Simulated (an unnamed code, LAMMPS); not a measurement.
# A ladder of settings on rapidly quenched Fe77P23 (at. %) (66 atoms), part 2 of 3

One fixed geometry of rapidly quenched Fe77P23 (at. %) (66 atoms) is solved on a ladder of settings. A setting counts as converged where the r.m.s. difference of forces stays under 1 % of the r.m.s. force.

unnamed code; Kohn-Sham DFT, PBE, PAW (set soft_2), plane waves.

The cell: 51 Fe and 15 P. The quench rate of 100 K/ps far exceeds what a furnace or splat quench reaches. The network of bonds at the start is that of the classical potential that made the cell.

So far. Step 3 (Plane-wave single point): The r.m.s. force component of 0.59 eV/Å and the pressure of -6.8 GPa set the scale for the differences below.

**4. Support functions low**

With localised support functions most steps grow linearly with size, though the diagonalisation grows faster unless the density matrix is cut; this run measures error and cost at this size. The level low gives here a grid of 48×48×48 points and a radius of 3.68 Å.

This step: Kohn-Sham DFT, PBE, PAW (set soft_2), localised support functions (low) (unnamed code).

Contents of input.yaml:

```yaml
crystal:
  lattice:
    - [9.68938, 0.0, 0.0]
    - [0.0, 9.68938, 0.0]
    - [0.0, 0.0, 9.68938]
  atoms:
    [... the 66 atom lines of step 3 ...]
magnetization:
  spin_polarized: true
kpoints:
  mp_grid: { grid: [2, 2, 2] }
hamiltonian:
  xc: pbe
scf:
  occupations: { method: fermi_dirac, width: 0.1 }
  eigensolver: { kind: { support_functions: { accuracy: low } } }
  max_iter: 150
  lower_state_search: "off"
output:
  forces: true
  stress: true
```

On the command line:

```
dft run input.yaml --threads 4 --pin off --max-ram 15872MiB --backend cpu --events-out ev --progress --plain --runs-dir out
```

Numbers of over 12 decimals in the logs are rounded to 6 here.

The program printed:

```text
Warning: scf.eigensolver.kind.support_functions: disabling space-group detection — the functions' gradient is summed over unrotated k-points, so no spatial operation reduces the k-mesh or symmetrises the density; time reversal is kept, so that k and −k are solved as one point where they differ and the mesh holds both, and exact exchange and, on two spinor components, a DFT+U term hold to it where the run has them: [...]
settings of this run that can trade accuracy for cost: scf.eigensolver.kind.support_functions; scf.eigensolver.kind.support_functions.accuracy: low [...]
no check for spin states of lower energy is made in this run (scf.lower_state_search: off)
[...]
Crystal: 66 atoms, lattice volume = 909.679 Å³
Basis set: ecut = 420 eV, 17845 PW (Γ), exchange–correlation on 144×144×144 points (8 copies of the dense FFT grid, shifted against one another)
Bands: 602, of which v1, the nominal top of the filled ones, is band 446 counted from 1 (445 counted from 0)
Symmetry: 1 space group operations
k-points: 8
[...]
Starting moments: Σ|m| = 112.2 μB on 51 of 66 sites
Other spin states: not tried
[...]
Eigensolver: Support functions (low, 48×48×48 points, laid for a spacing of at most 0.228497 Å, radius 3.681447 Å, 2 species' potentials softened for the grid, 2 wholly corrected for its errors in the mean over positions, 2 with the egg-box correction, energy correction by stochastic trace)
[...]
SCF iter   1: F=—  HF=-239824.896431 eV  |F-HF|=—  |Δ(HF+E_count)|=         —  Δρ=6.21e-2 (↑4.07e-2 ↓6.21e-2)  dr2=2.97e2  dr2_m=6.26e0  M=101.200 μB ∫|m|=105.708 μB  β_m=0.30  ethr=1.00e-1
[...]
SCF iter   2: F=—  HF=-239846.311396 eV  |F-HF|=—  |Δ(HF+E_count)|=    2.14e1  Δρ=8.62e-2 (↑7.41e-2 ↓8.62e-2)  dr2=2.39e2  dr2_m=6.64e0  M=93.068 μB ∫|m|=98.331 μB  β_m=0.30  ethr=3.34e-2
[...]
SCF iter  13: F=—  HF=-239832.262768 eV  |F-HF|=—  |Δ(HF+E_count)|=   1.21e-1  Δρ=7.60e-3 (↑7.47e-3 ↓7.60e-3)  dr2=3.45e-1  dr2_m=4.39e-1  M=105.857 μB ∫|m|=114.607 μB  β_m=1.20  ethr=2.04e-4
[...]
SCF iter  15: F=—  HF=-239832.343331 eV  |F-HF|=—  |Δ(HF+E_count)|=   5.86e-2  Δρ=3.02e-3 (↑3.02e-3 ↓2.93e-3)  dr2=4.35e-1  dr2_m=1.69e-2  M=106.939 μB ∫|m|=116.093 μB  β_m=1.20  ethr=3.87e-5  κ⁻¹=8.7e-2(r=2)
[...]
SCF iter  63: F=—  HF=-239832.676320 eV  |F-HF|=—  |Δ(HF+E_count)|=   5.88e-4  Δρ=1.73e-5 (↑1.50e-5 ↓1.73e-5)  dr2=1.24e-6  dr2_m=1.86e-6  M=109.445 μB ∫|m|=118.865 μB  β_m=1.20  ethr=1.19e-10  κ⁻¹=4.4e-4(r=8)
SCF iter  64: F=-239832.676893 eV  HF=-239832.676890 eV  |F-HF|=3.21e-6  |Δ(HF+E_count)|=   5.70e-4  Δρ=1.46e-5 (↑1.17e-5 ↓1.46e-5)  dr2=1.65e-6  dr2_m=1.15e-6  M=109.441 μB ∫|m|=118.860 μB  ethr=1.19e-10
SCF 1 converged in 64 iterations: F = -239832.714046 eV  dr2 = 1.65e-6
[...]
this state was not tested for a lower state beside it, because the mixer in use, unlike msr1, does not test its closes by its own steps (another_mixer; see scf.mixing.algorithm and scf.lower_state_search)
SCF converged after 64 iterations
Magnetization: 109.4413 μB (500.2206 up, 390.7794 down)
Absolute magnetization: 118.8729 μB (∫|ρ↑−ρ↓|, with the PAW one-centre terms)
[...]
Per-site moments (μB) at R_I (Å): [(2.328162, 0.960686), (2.102446, 0.907539), (1.671858, 0.901601), (2.291118, 0.961263), (2.010246, 0.975328), [...]
Free energy (F): -239832.714046 eV
[...]
Internal energy: -239830.461985 eV  (E = F + TS)
E sigma→0 (E₀):  -239831.588015 eV
Entropy (-TS):   -2.252061 eV (-34.122 meV/atom)
Fermi energy:    13.980872 eV
[...]
Σ components = -239832.714046   (vs F -239832.714046, Δ=0.00e0)
--- Forces (eV/Å), atoms counted from 1 ---
  atom   1  Fe     0.15536601    -0.04789715     0.62420781
  atom   2  Fe    -0.61273491     0.37259623    -0.02818529
  atom   3  Fe    -0.39120366    -0.26134759    -0.96666932
  atom   4  Fe    -0.57577289    -0.50074914     0.18177098
[...]
atom  66  P     -0.22448660     0.17024542    -0.00980464
  max |Σ_I F_I| component: 2.07e-3 eV/Å
--- Stress (GPa, compression-positive) ---
       -6.297635       0.422484       0.752282
        0.422484      -5.813928      -0.552339
        0.752282      -0.552346      -8.255060
  P = ⅓ Tr σ = -6.7889 GPa (-67.889 kbar)
--- Band table (eV; the first three rows and the last of 16) ---
[...]
guard bands above this table: 82 of the run's 602 bands (output.publish_guard_bands: true publishes all)
[...]
```

The job ended after 33 min (4 threads of Arm Neoverse V1, shared host; peak memory 3.4 GiB).

The program notes that the band table was not solved further than the SCF left it, the stability of the SCF solution was not settled and it switched symmetry off.

Keys that differ from the reference: support_functions.accuracy = "low" and scf.max_iter = 150.

Forces differ from the reference by 1.1 meV/Å r.m.s., 0.19 % of their size, well within a tolerance of 1 %; the energy by -3.0 meV/atom.

**5. Cutoff 500 eV**

The basis is enlarged, to see how much basis error the reference still holds. It goes from 420 to 500 eV.

This step: Kohn-Sham DFT, PBE, PAW (set soft_2), plane waves (unnamed code).

input.yaml, the sections that differ from step 4:

```yaml
scf:
  occupations: { method: fermi_dirac, width: 0.1 }
  lower_state_search: "off"
output:
  forces: true
  stress: true
  populations: true
  dos:
    method: { smearing: { sigma: 0.1 } }
    de: 0.1
    projected: { site_lists: { Fe: [Fe], P: [P] } }
  eigenvalues: true
basis:
  ecutwfc: "500 eV"
# crystal, magnetization, kpoints, hamiltonian: as in step 4
```

The program printed:

```text
[...]
Crystal: 66 atoms, lattice volume = 909.679 Å³
Basis set: ecut = 500 eV, 23031 PW (Γ), exchange–correlation on 144×144×144 points (8 copies of the dense FFT grid, shifted against one another)
Bands: 602, of which v1, the nominal top of the filled ones, is band 446 counted from 1 (445 counted from 0)
Symmetry: 1 space group operations
[...]
k-points: 8
[...]
Starting moments: Σ|m| = 112.2 μB on 51 of 66 sites
[...]
SCF iter   1: F=—  HF=-239849.200621 eV  |F-HF|=—  |Δ(HF+E_count)|=         —  Δρ=6.05e-2 (↑3.63e-2 ↓6.05e-2)  dr2=2.87e2  dr2_m=6.20e0  M=101.789 μB ∫|m|=106.406 μB  β_m=0.30  ethr=3.10e-3  ⟨swp⟩=5.5  Hψ=34218  notcnv=0  defer=295
[...]
SCF iter   3: F=—  HF=-239844.155131 eV  |F-HF|=—  |Δ(HF+E_count)|=    3.36e0  Δρ=7.26e-2 (↑4.12e-2 ↓7.26e-2)  dr2=2.67e2  dr2_m=4.29e0  M=100.832 μB ∫|m|=107.012 μB  β_m=0.30  ethr=3.10e-3  ⟨swp⟩=3.6  Hψ=19980  notcnv=0  defer=1051
[...]
SCF iter  13: F=—  HF=-239832.519667 eV  |F-HF|=—  |Δ(HF+E_count)|=   3.29e-2  Δρ=5.87e-3 (↑5.03e-3 ↓5.87e-3)  dr2=4.72e-2  dr2_m=2.42e-1  M=107.198 μB ∫|m|=116.069 μB  β_m=0.30  ethr=1.81e-5  ⟨swp⟩=1.0  Hψ=8949  notcnv=0  defer=998
[...]
SCF iter  15: F=—  HF=-239832.685222 eV  |F-HF|=—  |Δ(HF+E_count)|=   1.37e-1  Δρ=1.14e-2 (↑6.00e-3 ↓1.14e-2)  dr2=2.96e0  dr2_m=1.73e-1  M=108.157 μB ∫|m|=117.265 μB  β_m=0.15  ethr=5.30e-6  ⟨swp⟩=2.0  Hψ=17243  notcnv=0  defer=998  recentre
[...]
SCF iter  49: F=—  HF=-239832.632410 eV  |F-HF|=—  |Δ(HF+E_count)|=   7.01e-9  Δρ=4.18e-6 (↑2.23e-6 ↓4.18e-6)  dr2=4.31e-7  dr2_m=1.65e-8  M=109.396 μB ∫|m|=118.793 μB  β_m=0.20  ethr=2.37e-11  ⟨swp⟩=2.0  Hψ=10275  notcnv=0  defer=992
SCF iter  50: F=-239832.632410 eV  HF=-239832.632410 eV  |F-HF|=3.71e-8  |Δ(HF+E_count)|=   1.07e-8  Δρ=1.26e-6 (↑1.26e-6 ↓1.07e-6)  dr2=4.09e-8  dr2_m=5.05e-9  M=109.396 μB ∫|m|=118.793 μB  ethr=1.12e-11  ⟨swp⟩=10.0  Hψ=40801  notcnv=0
SCF 1 converged in 50 iterations: F = -239832.632410 eV  dr2 = 4.09e-8
[...]
SCF converged after 50 iterations
Magnetization: 109.3961 μB (500.1981 up, 390.8019 down)
Absolute magnetization: 118.8052 μB (∫|ρ↑−ρ↓|, with the PAW one-centre terms)
[...]
Per-site moments (μB) at R_I (Å): [(2.327696, 0.960686), (2.101947, 0.907539), (1.671158, 0.901601), (2.290473, 0.961263), (2.009778, 0.975328), [...]
Free energy (F): -239832.632410 eV
[...]
Internal energy: -239830.378218 eV  (E = F + TS)
E sigma→0 (E₀):  -239831.505314 eV
Entropy (-TS):   -2.254192 eV (-34.154 meV/atom)
Fermi energy:    13.980837 eV
[...]
Σ components = -239832.632410   (vs F -239832.632410, Δ=0.00e0)
--- Forces (eV/Å), atoms counted from 1 ---
  atom   1  Fe     0.15557939    -0.04778072     0.62435421
  atom   2  Fe    -0.61171266     0.37245251    -0.02720775
  atom   3  Fe    -0.39188652    -0.26164544    -0.96713650
  atom   4  Fe    -0.57533026    -0.50070805     0.18298531
[...]
atom  66  P     -0.22423424     0.17016216    -0.01005464
  max |Σ_I F_I| component: 5.74e-6 eV/Å
--- Stress (GPa, compression-positive) ---
       -6.311492       0.422398       0.751988
        0.422398      -5.830031      -0.552223
        0.751988      -0.552224      -8.271415
  P = ⅓ Tr σ = -6.8043 GPa (-68.043 kbar)
--- Band table (eV; the first three rows and the last of 16) ---
[...]
--- Löwdin populations: 66 sites ---
  site symbol       q [e]    m [muB]
     0     Fe     15.7530     2.4059
     1     Fe     15.6813     2.1990
     2     Fe     15.7383     1.7471
[...]
65      P      5.2918    -0.1828
  spilling = 0.012277 (of n_electrons = 891.000000)
```

Wall time 31 min (4 threads); peak memory 10 GiB.

The program notes that it cut back its work space to fit the memory limit.

Forces differ from the reference by 0.40 meV/Å r.m.s., 0.068 % of their size, well within a tolerance of 1 %; the energy by -1.8 meV/atom.

**6. Cutoff 250 eV**

The basis is cut, and this run measures the price in accuracy. It goes from 420 to 250 eV.

Edit input.yaml of step 5 so:

```diff
@@ -21,3 +21,3 @@
   dos:
-    method: { smearing: { sigma: 0.1 } }
+    method: { smearing: { sigma: 0.15 } }
     de: 0.1
@@ -26,2 +26,2 @@
 basis:
-  ecutwfc: "500 eV"
+  ecutwfc: "250 eV"
```

The program printed:

```text
Warning: basis.ecutwfc = 250 eV is below the records' recommended 420 eV, and the density's cutoff is lower with it unless basis.ecutrho_ratio is high enough to keep the records' density cutoff: compare with a run at a higher cutoff
[...]
Crystal: 66 atoms, lattice volume = 909.679 Å³
Basis set: ecut = 250 eV, 8217 PW (Γ), exchange–correlation on 100×100×100 points (8 copies of the dense FFT grid, shifted against one another)
Bands: 602, of which v1, the nominal top of the filled ones, is band 446 counted from 1 (445 counted from 0)
Symmetry: 1 space group operations
[...]
k-points: 8
[...]
Starting moments: Σ|m| = 112.2 μB on 51 of 66 sites
[...]
SCF iter   1: F=—  HF=-239701.426518 eV  |F-HF|=—  |Δ(HF+E_count)|=         —  Δρ=6.30e-2 (↑3.89e-2 ↓6.30e-2)  dr2=2.62e2  dr2_m=6.40e0  M=103.679 μB ∫|m|=108.140 μB  β_m=0.30  ethr=3.10e-3  ⟨swp⟩=5.0  Hψ=31365  notcnv=0  defer=508
[...]
SCF iter  46: F=-239682.222758 eV  HF=-239682.222758 eV  |F-HF|=1.20e-8  |Δ(HF+E_count)|=   5.68e-9  Δρ=1.21e-6 (↑1.21e-6 ↓8.68e-7)  dr2=1.97e-8  dr2_m=4.43e-9  M=116.755 μB ∫|m|=126.593 μB  ethr=1.12e-11  ⟨swp⟩=9.9  Hψ=35785  notcnv=0
SCF 1 converged in 46 iterations: F = -239682.222758 eV  dr2 = 1.97e-8
[...]
SCF converged after 46 iterations
Magnetization: 116.7546 μB (503.8773 up, 387.1227 down)
Absolute magnetization: 126.6045 μB (∫|ρ↑−ρ↓|, with the PAW one-centre terms)
[...]
Per-site moments (μB) at R_I (Å): [(2.523385, 0.960686), (2.299625, 0.907539), (1.816510, 0.901601), (2.481916, 0.961263), (2.156643, 0.975328), [...]
Free energy (F): -239682.222758 eV
[...]
Internal energy: -239680.038014 eV  (E = F + TS)
E sigma→0 (E₀):  -239681.130386 eV
Entropy (-TS):   -2.184744 eV (-33.102 meV/atom)
Fermi energy:    13.905128 eV
[...]
--- Forces (eV/Å), atoms counted from 1 ---
  atom   1  Fe    -0.15457231    -0.03890433     0.59839527
  atom   2  Fe    -0.61386367    -0.34431573     0.24574811
  atom   3  Fe    -0.53222642    -0.30430935    -0.18001649
  atom   4  Fe    -0.97878760    -0.18469582     0.06975475
  atom   5  Fe     0.09553726    -0.50624937     0.19448376
  atom   6  Fe     0.27602223     0.38994106    -1.46385675
  atom   7  Fe    -0.40947881     0.91666651    -0.59187909
  atom   8  Fe     1.53475828     0.46514579    -0.59096340
  atom   9  Fe     1.53365819    -1.04332814    -0.31362256
  atom  10  Fe    -0.20122710     1.07821785    -0.05607960
  atom  11  Fe    -1.59992503     0.80819740    -1.02012651
  atom  12  Fe     0.18067082     1.65195609     0.57652149
  atom  13  Fe     1.67507490    -0.14505593    -0.34057831
  atom  14  Fe    -1.68706658    -0.23394409    -0.84077134
[...]
atom  65  P      0.56854718    -0.31073393    -0.55174975
  atom  66  P     -0.22300678     0.06758063    -0.19785434
  max |Σ_I F_I| component: 2.23e-5 eV/Å
--- Stress (GPa, compression-positive) ---
        3.493573       0.633465       0.479582
        0.633465       5.009357      -0.616064
        0.479582      -0.616064       1.692988
  P = ⅓ Tr σ = 3.3986 GPa (33.986 kbar)
--- Band table (eV; the first three rows and the last of 16) ---
[...]
--- Löwdin populations: 66 sites ---
  site symbol       q [e]    m [muB]
     0     Fe     15.7824     2.5771
     1     Fe     15.7039     2.3756
     2     Fe     15.7750     1.8799
[...]
65      P      5.3050    -0.1678
  spilling = 0.010512 (of n_electrons = 891.000000)
```

The job ended after 12 min (4 threads; peak memory 6.5 GiB; 48 min of CPU time).

The program notes that the cutoff lies under the one recommended for these potentials.

Forces differ from the reference by 305 meV/Å r.m.s., 52 % of their size; the energy by +2277 meV/atom and the pressure by +10 GPa. The magnetic state differs (moment 116.8 against 109.4 μB, single sites by up to 0.3 μB), so this needn't be the setting's effect alone.

**7. Γ point alone**

Γ alone is the cheapest sampling; it is sound only if the cell is large enough.

input.yaml, the sections that differ from step 6:

```yaml
kpoints:
  mp_grid: { grid: [1, 1, 1] }
output:
  forces: true
  stress: true
  populations: true
  dos:
    method: { smearing: { sigma: 0.1 } }
    de: 0.1
    projected: { site_lists: { Fe: [Fe], P: [P] } }
  eigenvalues: true
# crystal, magnetization, hamiltonian, scf: as in step 6
# basis: removed
```

The program printed:

```text
[...]
Crystal: 66 atoms, lattice volume = 909.679 Å³
Basis set: ecut = 420 eV, 17845 PW (Γ), exchange–correlation on 144×144×144 points (8 copies of the dense FFT grid, shifted against one another)
Bands: 602, of which v1, the nominal top of the filled ones, is band 446 counted from 1 (445 counted from 0)
Symmetry: 1 space group operations
[...]
k-points: 1
[...]
Starting moments: Σ|m| = 112.2 μB on 51 of 66 sites
[...]
SCF iter   1: F=—  HF=-239848.471736 eV  |F-HF|=—  |Δ(HF+E_count)|=         —  Δρ=6.04e-2 (↑3.54e-2 ↓6.04e-2)  dr2=2.82e2  dr2_m=6.00e0  M=99.844 μB ∫|m|=104.787 μB  β_m=0.30  ethr=3.10e-3  ⟨swp⟩=5.5  Hψ=4279  notcnv=0  defer=34
[...]
SCF iter  61: F=-239832.166330 eV  HF=-239832.166330 eV  |F-HF|=5.20e-8  |Δ(HF+E_count)|=   4.31e-9  Δρ=1.91e-6 (↑1.91e-6 ↓1.68e-6)  dr2=6.94e-8  dr2_m=1.31e-8  M=106.848 μB ∫|m|=116.360 μB  ethr=1.12e-11  ⟨swp⟩=10.0  Hψ=4871  notcnv=0
SCF 1 converged in 61 iterations: F = -239832.166330 eV  dr2 = 6.94e-8
[...]
SCF converged after 61 iterations
Magnetization: 106.8477 μB (498.9239 up, 392.0761 down)
Absolute magnetization: 116.3924 μB (∫|ρ↑−ρ↓|, with the PAW one-centre terms)
[...]
Per-site moments (μB) at R_I (Å): [(2.278702, 0.960686), (2.083384, 0.907539), (1.649728, 0.901601), (2.224088, 0.961263), (1.965606, 0.975328), [...]
Free energy (F): -239832.166330 eV
[...]
Internal energy: -239829.966681 eV  (E = F + TS)
E sigma→0 (E₀):  -239831.066505 eV
Entropy (-TS):   -2.199649 eV (-33.328 meV/atom)
Fermi energy:    13.984098 eV
[...]
--- Forces (eV/Å), atoms counted from 1 ---
  atom   1  Fe     0.19261010    -0.13448707     0.65983197
  atom   2  Fe    -0.62956638     0.31027616    -0.03393765
  atom   3  Fe    -0.25025036    -0.13804337    -0.93303642
  atom   4  Fe    -0.49262658    -0.49807714     0.19108646
  atom   5  Fe     0.09334793    -0.52729351    -0.08120375
  atom   6  Fe     0.43877743     0.33735385    -0.63864553
  atom   7  Fe    -0.43459453     0.08002604    -0.43400030
  atom   8  Fe     1.45957894     0.34800699    -0.92334472
  atom   9  Fe     1.25932169    -0.36418895    -0.12514819
  atom  10  Fe     0.04947491     0.71181778    -0.03175180
  atom  11  Fe    -1.27150412     0.41083856    -0.59904008
  atom  12  Fe     0.59431152     0.91486207     0.58587619
  atom  13  Fe     0.92396041    -0.23174662    -0.09035283
  atom  14  Fe    -1.32016361    -0.00074050    -0.41716393
[...]
atom  65  P      0.53830236    -0.11290108    -0.65297514
  atom  66  P     -0.05539159     0.20586737    -0.16703777
  max |Σ_I F_I| component: 5.68e-5 eV/Å
--- Stress (GPa, compression-positive) ---
       -6.722594       0.418723       0.835316
        0.418723      -6.326399      -0.552504
        0.835316      -0.552505      -8.814735
  P = ⅓ Tr σ = -7.2879 GPa (-72.879 kbar)
--- Band table (eV) ---
[...]
--- Löwdin populations: 66 sites ---
  site symbol       q [e]    m [muB]
     0     Fe     15.7493     2.3474
     1     Fe     15.6706     2.1696
     2     Fe     15.7322     1.7244
[...]
65      P      5.3137    -0.1574
  spilling = 0.012388 (of n_electrons = 891.000000)
```

It took 3.7 min on 4 threads; peak memory 2.9 GiB; 15 min of CPU time.

Forces differ from the reference by 70 meV/Å r.m.s., 12 % of their size; the energy by +5.3 meV/atom and the pressure by -0.49 GPa. The magnetic state differs (moment 106.8 against 109.4 μB, single sites by up to 0.4 μB), so this needn't be the setting's effect alone.

**8. The ladder side by side**

Each row is set against the plane-wave reference (Kohn-Sham DFT, PBE, PAW (set soft_2), plane waves; r.m.s. force component 0.592 eV/Å). Energies are set beside the reference only for runs with its functional, potentials and electron count. The program adds a Pulay correction for the finite basis to its stress, so pressure follows the cutoff otherwise than in a code without one. Times are for 4 threads of Arm Neoverse V1, shared host. The reference's time includes the DOS and grids, which some other runs skip.

| run | Δ force, r.m.s. (meV/Å) | share of r.m.s. force (%) | Δ energy (meV/atom) | Δ pressure (GPa) | cycles | time | host memory (GiB) | moment (μB) |
| --- | --- | --- | --- | --- | --- | --- | --- | --- |
| reference | - | - | - | - | 47 | 24 min | 11 | 109.4 |
| support functions low | 1.10 | 0.186 | -3.04 | 0.0129 | 64 | 33 min | 3.4 | 109.4 |
| cutoff 500 eV | 0.404 | 0.0682 | -1.80 | -0.0026 | 50 | 31 min | 10 | 109.4 |
| cutoff 250 eV † | 305 | 51.6 | 2277 | 10.2 | 46 | 12 min | 6.5 | 116.8 |
| Γ point alone † | 69.9 | 11.8 | 5.26 | -0.486 | 61 | 3.7 min | 2.9 | 106.8 |

† The run ended on another magnetic state or by a fallback minimiser, so its differences needn't be the setting's alone.

(Part 2 of 3 ends here.)

[Logs are printed without paths, hosts, clocks, repeated set-up lines and the standing remarks that a program may print on its own settings, such as how far it seeks lower states.]

[Hosts, paths, dates, database ids (printed as entryN), source tags and the programs' standing remarks are cut or masked in the printed files.]
